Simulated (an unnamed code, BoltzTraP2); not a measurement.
# Band extrema and thermoelectric coefficients of NaCuCl2 (invented, CuAu-ordered zincblende type), part 4 of 4

Wanted: the gap, valleys, effective masses and constant-relaxation-time transport of NaCuCl2 (invented, CuAu-ordered zincblende type).

unnamed code; DFT PBEsol, scalar-relativistic, plane waves, PAW.

So far, gap on the ground-state mesh (eV): step 2 (a first look on a coarse mesh) 1.20; step 3 (rough relaxation) 1.41; step 4 (relaxing the structure) 1.41; step 5 (tighter thresholds) 1.41; step 7 (curvature at the band edges) 1.41. Also hole density-of-states mass at 300 K (m_e): step 8 (transport from the interpolated bands) 10.2.

### 9. BoltzTraP2

A public code on the same bands checks the own sums.

This step: DFT PBEsol, scalar-relativistic, plane waves, PAW; rigid bands, constant relaxation time (BoltzTraP2 26.3.1).

On the command line:

```
$ btp2 -vv -n 2 interpolate -m 10 -e -0.1 -E 0.1 boltztrap.boltztrap
$ btp2 -vv -n 2 integrate interpolation.bt2 200:900:200
```

Numbers of over 12 decimals in the logs are rounded to 6 here.

What it wrote:

```text
[... loader messages cut ...]
INFO    │ successfully loaded a VASP calculation
INFO    │ Fermi energy: 0.188450
INFO    │ Number of independent second-order linear response tensors: 2
INFO    │ Nvalence (before BANDANA) = 42.0
INFO    │ BANDANA output
INFO    │ 16 0.120519 0.126869 True
INFO    │ 17 0.121990 0.135011 True
INFO    │ 18 0.122647 0.162070 True
INFO    │ 19 0.136375 0.162070 True
INFO    │ 20 0.140532 0.162522 True
INFO    │ 21 0.214379 0.357326 True
INFO    │ 22 0.284806 0.365080 True
INFO    │ Nvalence (after BANDANA chops off low and high lying bands) = 10.0
INFO    │ there are 216 irreducible k points in the input
INFO    │ 2160 irreducible k points have been requested
INFO    │ 16 unique rotations
INFO    │ 34560 total k points in the sphere
INFO    │ 2515 irreducible k points have been generated
INFO    │ the interpolation took 0.236 s
INFO    │ about to save the results to <dir>
INFO    │ saving the results took 0.0852 s
INFO    │ successfully loaded a BT2 calculation
INFO    │ Fermi energy: 0.188450
INFO    │ sucessfully loaded interpolation.bt2
INFO    │ rebuilding the bands took 0.306 s
INFO    │ computing the DOS took 0.118 s
INFO    │ smoothing the DOS took 0.000519 s
INFO    │ Temperatures: [200. 400. 600. 800.]
INFO    │ Fermi level from DFT: 0.188450
INFO    │ Refined Fermi level: 0.188531
INFO    │ Intrinsic chemical potential for each T: [0.18853058 0.18853058 0.18853058 0.18853058]
INFO    │ Chemical potentials: [0.14359904 0.14391546 0.14423188 0.1445483  0.14486472 0.14518114
INFO    │  ...
INFO    │ computing the FD moments took 0.156 s
INFO    │ trace output file: interpolation.trace
INFO    │ conductivity/seebeck output file: interpolation.condtens
INFO    │ Hall coefficient output file: interpolation.halltens
INFO    │ JSON output file: interpolation.btj
```

It took 3.4 s on 2 threads of AMD EPYC 9R45, shared host; peak memory 0.61 GiB; 3.7 s of CPU time.

Resolved: 1.6 or more steps of the interpolation mesh to the thermal or Fermi wavevector, and some 400 points in the thermal shell; interpolated between the rows of .condtens and .halltens to the stated doping; y agrees with x. Transport, by row, the first 40 of 48 rows:

```
T (K)  doping (cm^-3, + holes)  mu - E_VBM (eV)  S x (uV/K)  S z (uV/K)  sigma/tau x (1/(Ω m s))  sigma/tau z (1/(Ω m s))  kappa_e/tau x (W/(m K s))  kappa_e/tau z (W/(m K s))  R_H xyz, B along z (cm³/C)  resolved by the mesh
  200                 -1.00e21              2.2       -14.7        -6.4                  5.01e19                  4.70e19                    2.41e14                    2.62e14                    -0.00607                   yes
  200                 -3.00e20            1.807       -19.6       -19.7                  1.85e19                  1.81e19                    8.48e13                    8.84e13                     -0.0204                    no
  200                 -1.00e20            1.613       -41.7       -44.6                  6.91e18                  6.82e18                    3.10e13                    3.03e13                     -0.0615                    no
  200                 -3.00e19            1.504       -80.1       -80.9                  2.22e18                  2.19e18                    9.72e12                    9.71e12                      -0.204                    no
  200                 -1.00e19            1.452      -137.6      -136.4                  7.50e17                  7.45e17                    3.09e12                    3.08e12                      -0.623                    no
  200                 -1.00e18            1.395        -311      -309.3                  7.52e16                  7.55e16                    2.95e11                    2.94e11                       -6.32                    no
  200                  1.00e18           0.1032       761.4       680.6                  8.92e15                  9.46e14                    2.93e10                     3.77e9                        5.02                   yes
  200                  1.00e19           0.0634       563.1         483                  8.92e16                  9.39e15                    2.95e11                    3.79e10                       0.501                   yes
  200                  3.00e19           0.0442       468.6       389.9                  2.68e17                  2.77e16                    8.88e11                    1.13e11                       0.167                   yes
  200                  1.00e20           0.0227       365.3       291.5                  8.95e17                  8.75e16                    2.98e12                    3.73e11                      0.0495                   yes
  200                  3.00e20           0.0017       271.8       210.3                  2.70e18                  2.32e17                    9.08e12                    1.09e12                      0.0161                   yes
  200                  1.00e21          -0.0264       172.1       146.8                  9.00e18                  5.94e17                    3.20e13                    3.44e12                     0.00448                   yes
  400                 -1.00e21            2.198         -20       -17.3                  4.96e19                  4.98e19                    4.80e14                    4.93e14                    -0.00618                   yes
  400                 -3.00e20            1.804       -36.6       -38.1                  1.81e19                  1.81e19                    1.73e14                    1.73e14                     -0.0208                   yes
  400                 -1.00e20            1.608       -70.3       -69.5                  6.71e18                  6.61e18                    6.05e13                    5.98e13                     -0.0626                    no
  400                 -3.00e19            1.492      -132.6      -132.7                  2.16e18                  2.14e18                    1.74e13                    1.72e13                      -0.207                    no
  400                 -1.00e19             1.43      -212.7      -212.3                  7.33e17                  7.27e17                    5.59e12                    5.55e12                      -0.621                   yes
  400                 -1.00e18            1.339      -402.9      -402.2                  7.38e16                  7.34e16                    5.46e11                    5.44e11                       -6.24                   yes
  400                  1.00e18           0.2478         837         842                  8.53e15                  6.87e14                    5.42e10                     5.88e9                        4.14                   yes
  400                  1.00e19           0.1684       638.7       643.8                  8.53e16                  6.87e15                    5.46e11                    5.88e10                       0.414                   yes
  400                  3.00e19           0.1304       544.1       549.6                  2.56e17                  2.06e16                    1.64e12                    1.76e11                       0.138                   yes
  400                  1.00e20           0.0883       440.6       447.5                  8.52e17                  6.82e16                    5.48e12                    5.81e11                      0.0412                   yes
  400                  3.00e20           0.0489       346.5       357.3                  2.55e18                  2.02e17                    1.66e13                    1.70e12                      0.0136                   yes
  400                  1.00e21            0.002       245.1         266                  8.42e18                  6.56e17                    5.63e13                    5.21e12                     0.00394                   yes
  600                 -1.00e21            2.194       -27.5       -25.9                  4.94e19                  4.99e19                    7.15e14                    7.17e14                    -0.00619                   yes
  600                 -3.00e20            1.799         -54       -55.3                  1.80e19                  1.80e19                    2.51e14                    2.50e14                     -0.0208                   yes
  600                 -1.00e20            1.599      -100.4      -100.4                  6.62e18                  6.53e18                    8.52e13                    8.51e13                     -0.0626                   yes
  600                 -3.00e19            1.474      -176.7      -176.4                  2.10e18                  2.08e18                    2.47e13                    2.45e13                      -0.208                    no
  600                 -1.00e19            1.397      -262.2      -261.9                  7.12e17                  7.06e17                    8.01e12                    7.94e12                      -0.624                   yes
  600                 -1.00e18            1.268      -456.2      -455.7                  7.18e16                  7.12e16                    7.89e11                    7.83e11                       -6.24                   yes
  600                  1.00e18            0.405       879.1       884.1                  8.07e15                  6.76e14                    6.95e10                     4.52e9                         3.6                   yes
  600                  1.00e19           0.2859       680.8       685.7                  8.07e16                  6.76e15                    6.98e11                    4.53e10                        0.36                   yes
  600                  3.00e19            0.229       586.1       591.1                  2.42e17                  2.03e16                    2.10e12                    1.36e11                        0.12                   yes
  600                  1.00e20           0.1662       482.5       487.6                  8.06e17                  6.76e16                    6.99e12                    4.49e11                      0.0359                   yes
  600                  3.00e20           0.1081       388.2       393.6                  2.41e18                  2.02e17                    2.10e13                    1.32e12                      0.0119                   yes
  600                  1.00e21           0.0412       285.5       291.3                  7.98e18                  6.74e17                    7.04e13                    4.16e12                     0.00347                   yes
  800                 -1.00e21             2.19       -36.1       -34.4                  4.92e19                  4.96e19                    9.40e14                    9.35e14                    -0.00619                   yes
  800                 -3.00e20            1.792       -71.1       -72.4                  1.79e19                  1.79e19                    3.21e14                    3.21e14                     -0.0208                   yes
  800                 -1.00e20            1.586        -127      -127.6                  6.52e18                  6.44e18                    1.08e14                    1.08e14                     -0.0626                   yes
  800                 -3.00e19            1.448      -211.1      -211.1                  2.04e18                  2.02e18                    3.14e13                    3.14e13                      -0.209                   yes
```

Where its mesh resolves the carriers it lies within 1 µV/K of the own sums, in the mean over directions.

### 10. What came out

```
gap                                                      : 1.411 eV, direct
valence-band maximum                                     : Γ
conduction-band minimum                                  : Γ
electron masses (mₑ)                                     : 0.358, 0.358, 0.364
hole masses along [100], from the top branch down (mₑ)   : 6.24, 0.382
hole masses along [001], from the top branch down (mₑ)   : 1.49, 26.2, 26.2
Seebeck coefficient at 300 K, n-type 1e19 cm⁻³ (x, y, z) : -178, -178, -177 µV/K
Seebeck coefficient at 300 K, p-type 1e19 cm⁻³ (x, y, z) : 607, 607, 584 µV/K
```

**Reading.** NaCuCl2 (invented, CuAu-ordered zincblende type) has a direct gap of 1.41 eV at this level, from Γ to Γ, with conductivity masses of 0.36 mₑ (from the curvature) for electrons and 4.6 mₑ (thermal average) for holes. The conduction valley is nearly isotropic. At 1e20 cm⁻³ and 300 K the power factor over τ is larger for holes, by a factor of 5.4; equal relaxation times are assumed, which favours heavy bands. At low doping and high temperature, carriers excited across this gap cut the Seebeck coefficient and raise the Lorenz number. BoltzTraP2 and the finer own interpolation differ by 0 µV/K in the median over 11 shared points, 0 at most. Between 1e17 and 1e18 cm⁻³ the Seebeck coefficient of holes falls by 198 µV/K, the (k/e) ln 10 = 198 µV/K a decade of a non-degenerate gas. Holes this heavy tend to trap themselves as small polarons, for which band transport fails. Semilocal functionals usually give gaps that are too small, and light masses that are too light along with them. The structure was built on a prototype and is not known to exist; its stability against other structures was not tested.

[Launcher and loader lines and one remark on files are left out of these logs.]

[Logs are printed without paths, hosts, clocks, repeated set-up lines and the standing remarks that a program may print on its own settings, such as how far it seeks lower states.]

[Hosts, paths, dates, database ids (printed as entryN), source tags and the programs' standing remarks are cut or masked in the printed files.]
